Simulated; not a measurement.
# Simulated STM of Pt(111)-c(4x2)-Te, fcc site, part 3 of 3

Aim: Tersoff-Hamann images and vacuum spectra of Pt(111)-c(4x2)-Te, fcc site.

Plane-wave DFT, PBE-D3(BJ), built-in PAW (the session's first sound run).

So far, work function, upper face (eV): step 2 (relaxation) 4.22; step 3 (images and spectra) 4.21.

**4. A changed input**

Level of this step: plane-wave DFT, PBE-D3(BJ), built-in PAW; Tersoff-Hamann images.

A run with a changed input: it repeats the earlier run that gave the images with kpoints.mp_grid.grid from [12, 12, 1] to [3, 3, 1]; its output block differs too.

File input.yaml:

```yaml
crystal:
  lattice:
    - [5.5437171645, 0.0, 0.0]
    - [0.0, 4.8009998959, 0.0]
    - [0.0, 0.0, 26.0802367587]
  atoms:
    - { symbol: Pt, position: [0.0, 0.0, 0.3259172867] }
    - { symbol: Pt, position: [0.25, 0.5, 0.3259172867] }
    - { symbol: Pt, position: [0.5, 0.0, 0.3259172867] }
    - { symbol: Pt, position: [0.75, 0.5, 0.3259172867] }
    - { symbol: Pt, position: [0.0, 0.66666667, 0.4126961406] }
    - { symbol: Pt, position: [0.25, 0.16666667, 0.4126961406] }
    - { symbol: Pt, position: [0.5, 0.66666667, 0.4126961406] }
    - { symbol: Pt, position: [0.75, 0.16666667, 0.4126961406] }
    - { symbol: Pt, position: [7.21527e-05, 0.3315984658, 0.4996164583] }
    - { symbol: Pt, position: [0.25, 0.8278880738, 0.5003285585] }
    - { symbol: Pt, position: [0.4999278473, 0.3315984658, 0.4996164583] }
    - { symbol: Pt, position: [0.75, 0.8368328508, 0.5009808163] }
    - { symbol: Pt, position: [-0.0108193074, -0.0110276724, 0.5900496195] }
    - { symbol: Pt, position: [0.25, 0.5079695873, 0.5883148777] }
    - { symbol: Pt, position: [0.5108193074, -0.0110276724, 0.5900496195] }
    - { symbol: Pt, position: [0.75, 0.4922139154, 0.5879097574] }
    - { symbol: Te, position: [0.25, 0.1710087715, 0.6648399586] }
kpoints:
  mp_grid: { grid: [3, 3, 1] }
hamiltonian:
  xc: pbe
  dispersion: d3bj
scf:
  occupations: { method: fermi_dirac, width: 0.05 }
  convergence: { dr2_threshold: 1.0e-09 }
  n_extra_bands: 33
efield:
  axis: 3
  dipole_correction: true
  ramp_position: 0.97
  ramp_width: 0.06
output:
  band_densities: [{ e_range: [-0.4, 0] }, { e_range: [0, 0.4] }]
  write_potential: true
  write_density: true
  volumetric_format: npy
```

The run is started by

```bash
dft run input.yaml --threads 8 --pin off --max-ram 12288MiB --backend cpu --events-out ev --progress --plain --runs-dir out
```

Numbers of over 12 decimals in the logs are rounded to 6 here.

The log of the run:

```text
[...]
Crystal: 17 atoms, lattice volume = 694.136 Å³
Basis set: ecut = 420 eV, 13525 PW (Γ)
Bands: 185, of which v1, the nominal top of the filled ones, is band 152 counted from 1 (151 counted from 0)
Symmetry: 2 space group operations
[...]
k-points: 4 of 9 (time reversal used)
[...]
SCF iter   1: F=—  HF=-207355.712322 eV  |F-HF|=—  |Δ(HF+E_count)|=         —  Δρ=8.95e-3  dr2=5.23e0  ethr=1.77e-3  p=0.193 e·Å  D=5.04e-2 V/Å  ΔV_dip=-1.31 eV  dr2_dipole=1.13e0  V_vac-E_F(+/−)=3.94/5.25 eV  ⟨swp⟩=8.0  Hψ=3035  notcnv=0  defer=53
[...]
SCF iter  16: F=-207355.615059 eV  HF=-207355.615059 eV  |F-HF|=8.73e-10  |Δ(HF+E_count)|=  5.82e-10  Δρ=2.05e-7  dr2=7.25e-10  ethr=1.00e-12  p=0.213 e·Å  D=5.57e-2 V/Å  ΔV_dip=-1.45 eV  dr2_dipole=1.73e-11  V_vac-E_F(+/−)=4.22/5.67 eV  ⟨swp⟩=15.8  Hψ=2419  notcnv=0
SCF 1 converged in 16 iterations: F = -207355.615059 eV  dr2 = 7.25e-10
[...]
SCF converged after 16 iterations
Free energy (F): -207355.615059 eV
[...]
Internal energy: -207355.391177 eV  (E = F + TS)
E sigma→0 (E₀):  -207355.503118 eV
Entropy (-TS):   -0.223882 eV (-13.170 meV/atom)
Fermi energy:    5.531121 eV
Dipole field:    D = 0.055652 V/Å  (p = 0.213485 e·Å, saw-weighted, corrected)
Work function:   Φ+ = 4.2209 eV   Φ− = 5.6723 eV
[...]
--- Band table (eV) ---
  k-point 0: bands = [... 148 lower, 5.6625, 5.6768, 5.7887, 5.7951, 5.8405, 5.8740, 5.8787, 6.0047, ... 29 higher]
  k-point 1: bands = [... 148 lower, 5.4019, 5.4257, 5.4987, 5.5694, 5.5990, 5.6277, 5.7793, 5.8629, ... 29 higher]
  k-point 2: bands = [... 148 lower, 5.1959, 5.2333, 5.2559, 5.2859, 5.3561, 5.3637, 5.5336, 5.7143, ... 29 higher]
  k-point 3: bands = [... 148 lower, 5.2281, 5.2677, 5.3533, 5.4897, 5.5409, 5.5996, 5.6403, 5.8106, ... 29 higher]
--- Band densities, each state counted as filled ---
  window                                       electrons  max residual (eV)  cut levels
  e_range: [-0.4, 0]                           12.444444             3.0e-6           0
  e_range: [0, 0.4]                             8.666667             1.1e-5           0
```

The job ended after 27 s (8 threads of Arm Neoverse N1, shared host; peak memory 2.4 GiB; 3.5 min of CPU time).

```
                      quantity  this run  earlier run  difference
work function, upper face (eV)     4.221        4.207       0.014
work function, lower face (eV)     5.672        5.716      -0.043
 dipole along the normal (e·Å)    0.2135       0.2219     -0.0084
decay constant at -0.4 V (Å⁻¹)     1.231        1.213       0.018
decay constant at +0.4 V (Å⁻¹)     1.130        1.137     -0.0076
```

What moves beyond 0.01 in its unit (for the dipole 0.5 % and 5e-5 e·Å): dipole along the normal (-0.00838 e·Å), work function, lower face (-0.0433 eV), decay constant at -0.4 V (+0.0182 Å⁻¹) and work function, upper face (+0.0136 eV).

The change shows in the results, which are not taken further.

**5. Varying the input**

An input spoilt on purpose, to show how the run answers: it repeats the earlier run that gave the images with efield.amplitude to 3.0, and scf.max_iter set to 75; its output block differs too.

input.yaml, as its differences from that of step 4:

```diff
@@ -24,3 +24,3 @@
 kpoints:
-  mp_grid: { grid: [3, 3, 1] }
+  mp_grid: { grid: [12, 12, 1] }
 hamiltonian:
@@ -32,2 +32,3 @@
   n_extra_bands: 33
+  max_iter: 75
 efield:
@@ -37,2 +38,3 @@
   ramp_width: 0.06
+  amplitude: 3.0
 output:
```

The log of the run:

```text
[...]
Crystal: 17 atoms, lattice volume = 694.136 Å³
Basis set: ecut = 420 eV, 13525 PW (Γ)
Bands: 185, of which v1, the nominal top of the filled ones, is band 152 counted from 1 (151 counted from 0)
Symmetry: 2 space group operations
[...]
k-points: 49 of 144 (time reversal used)
[...]
SCF iter   1: F=—  HF=-207370.173918 eV  |F-HF|=—  |Δ(HF+E_count)|=         —  Δρ=5.92e-2  dr2=1.65e2  ethr=3.10e-3  p=5.563 e·Å  D=1.45e0 V/Å  ΔV_dip=-37.82 eV  dr2_dipole=5.91e1  V_vac-E_F(+/−)=24.47/2.36 eV  ⟨swp⟩=10.9  Hψ=54611  notcnv=0  defer=578
[...]
SCF iter  18: F=-207363.298042 eV  HF=-207363.298042 eV  |F-HF|=2.04e-10  |Δ(HF+E_count)|=  3.20e-10  Δρ=1.34e-7  dr2=2.30e-10  ethr=1.00e-12  p=5.216 e·Å  D=1.36e0 V/Å  ΔV_dip=-35.46 eV  dr2_dipole=1.93e-13  V_vac-E_F(+/−)=24.12/0.40 eV  ⟨swp⟩=18.5  Hψ=40727  notcnv=0
WARN: efield: at this solve's end the planar-averaged density reaches 1.17e-3 e/Å³ inside the ramp window [0.9317, 0.1898] (bound 1e-5 e/Å³); the window's nearer edge stands 3.55 Å from this solve's nearest atom along the axis. Its free energy, forces, stress, dipole, levels and responses can be off, and this figure does not tell by how much. The cell may have no vacuum along `efield.axis`. A short vacuum, a low `basis.ecutwfc` or `basis.ecutrho_ratio` and negative occupations (`scf.occupations.method`) can put density there. See the manual's quickstart, § The vacuum guard
SCF 1 converged in 18 iterations: F = -207363.298042 eV  dr2 = 2.30e-10
[...]
SCF converged after 18 iterations
Free energy (F): -207363.298042 eV
[...]
Internal energy: -207363.064650 eV  (E = F + TS)
E sigma→0 (E₀):  -207363.181346 eV
Entropy (-TS):   -0.233392 eV (-13.729 meV/atom)
Fermi energy:    4.316954 eV
Dipole field:    D = 1.359740 V/Å  (p = 5.216012 e·Å, saw-weighted, corrected)
Work function:   not extracted (applied field tilts the vacuum); planar V_es + V_field profile in the machine report
[...]
Vacuum region:   at the solve's end the planar-averaged density reaches 1.17e-3 e/Å³ inside the ramp window [0.9317, 0.1898] (bound 1e-5 e/Å³)
[...]
--- Band table (eV; the first three rows and the last of 49) ---
  k-point 0: bands = [... 148 lower, 4.2718, 4.4522, 4.4681, 4.5659, 4.6080, 4.6716, 4.6731, 4.9004, ... 29 higher]
  k-point 1: bands = [... 148 lower, 4.3883, 4.3954, 4.5094, 4.5820, 4.6140, 4.6192, 4.7508, 4.8268, ... 29 higher]
  k-point 2: bands = [... 148 lower, 4.2613, 4.3315, 4.3446, 4.4250, 4.5309, 4.5766, 4.6247, 4.7700, ... 29 higher]
  k-point 48: bands = [... 148 lower, 4.1275, 4.1427, 4.1922, 4.1976, 4.2209, 4.3037, 4.3585, 4.3763, ... 29 higher]
--- Band densities, each state counted as filled ---
  window                                       electrons  max residual (eV)  cut levels
  e_range: [-0.4, 0]                           11.625000             4.0e-6           0
  e_range: [0, 0.4]                             8.180556             1.9e-5           0
```

The job ended after 7.6 min (8 threads; peak memory 8.8 GiB; 59 min of CPU time).

```
                      quantity  this run  earlier run  difference
 dipole along the normal (e·Å)     5.216       0.2219         5.0
decay constant at -0.4 V (Å⁻¹)     2.113        1.213        0.90
decay constant at +0.4 V (Å⁻¹)     2.086        1.137        0.95
```

The applied field differs between the two, so the dipoles differ in any case.

Besides the dipole, what moves beyond 0.01 in its unit (for the dipole 0.5 % and 5e-5 e·Å): decay constant at +0.4 V (+0.949 Å⁻¹) and decay constant at -0.4 V (+0.9 Å⁻¹).

In so strong a field the program warns of density in the ramp of the sawtooth; these numbers are not the system's.

**6. What came out**

* work function: 4.21 eV
* filled states, sample bias -0.05 V, setpoint the mean density at 2.5 Å: corrugation 1.2 Å, highest 0.8 Å off the nearest upper atom (Te)
* filled states, sample bias -0.05 V, setpoint the mean density at 4 Å: corrugation 0.47 Å, highest 0.8 Å off the nearest upper atom (Te)
* filled states, sample bias -0.4 V, setpoint the mean density at 4 Å: corrugation 0.73 Å, highest over Te
* filled states, sample bias -1.2 V, setpoint the mean density at 4 Å: corrugation 0.83 Å, highest over Te
* empty states, sample bias +0.05 V, setpoint the mean density at 4 Å: corrugation 0.70 Å, highest over Te
* empty states, sample bias +0.4 V, setpoint the mean density at 4 Å: corrugation 0.70 Å, highest over Te
* empty states, sample bias +1.2 V, setpoint the mean density at 4 Å: corrugation 0.91 Å, highest over Te

What this shows: The bright spots lie over a point to the side of Te or, by bias and height, over Te in the filled states and over Te in the empty states, with corrugations from 0.47 to 1.2 Å. Between 3 and 5 Å the density falls as exp(−2κz) with κ from 1.08 to 1.23 Å⁻¹, so the current drops by a factor of 8.7 to 12 per ångström. Windows of 0.1 eV or less hold few states of the mesh, so their images are sensitive to sampling. The Tersoff-Hamann model takes an s-wave tip and leaves out forces between tip and sample. Images nearer than 3 Å are at the edge of what it can describe. The in-plane cell was held at the value typed in, not relaxed. Spin-orbit coupling is left out, which matters for the bands of elements this heavy.

[Logs are printed without paths, hosts, clocks, repeated set-up lines and the standing remarks that a program may print on its own settings, such as how far it seeks lower states.]

[Hosts, paths, dates, database ids (printed as entryN), source tags and the programs' standing remarks are cut or masked in the printed files.]
